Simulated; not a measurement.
# The potential step between two gates: 2H-MoSSe bilayer, 2H (AA')

Two oppositely charged gates put a neutral stack in a displacement field D. The voltage between them is D/ε₀ times an electrical distance, shorter than the real one because the stack screens.

**Method.** Plane waves with PAW datasets (the program's set soft_2), PBE-D3(BJ); isolated slab, charged sheets 5 Å from the outer atoms behind model barriers, atoms held. Voltages count from the uncharged case.

```tsv
run	D/ε₀ (V/nm)	step in an electron's potential, upper less lower gate (eV)
run 1	−1.810	−1.577
run 2	0.000	0.000
run 3	0.905	0.787
run 4	1.810	1.574
run 5	2.714	2.360
run 6	3.619	?
```

Q: Estimate the withheld value from the rows shown.

A least-squares line through the 5 rows shown has slope 0.8702 and intercept −0.0011; no row lies more than 0.001 eV off it. The size of the slope, 0.870 nm, is the electrical distance; the sheets are 1.946 nm apart, and screening reaches beyond the outer atoms. At 3.619 it gives 0.8702 × 3.619 + (−0.0011) = 3.148 eV, beyond the rows fitted. Rounding and scatter of the rows alone allow about ±0.001 eV there.

The run itself gives 3.144 eV: a miss of −0.004 eV, or 0.1 % of the value. Screening stays linear to within 1 % over this range.

**Limits.** The gates are model sheets, not atoms.

Wall times in the study that this comes from, which may hold more runs than are used here (PBE-D3(BJ), MoSeS, 6 atoms, cutoff 420 eV), all on 4 threads of Intel Xeon Platinum 8259CL at 2.50GHz (Skylake/Cascade Lake), shared host:

| run | k-mesh | runs | wall time |
| --- | --- | --- | --- |
| cell relaxation | 12×12×1 | 1 | 2 min |
| SCF, bands and DOS | 24×24×1 | 3 | 86 to 95 s each |
| SCF and bands | 24×24×1 | 3 | 76 to 83 s each |

[Logs are printed without paths, hosts, clocks, repeated set-up lines and the standing remarks that a program may print on its own settings, such as how far it seeks lower states.]
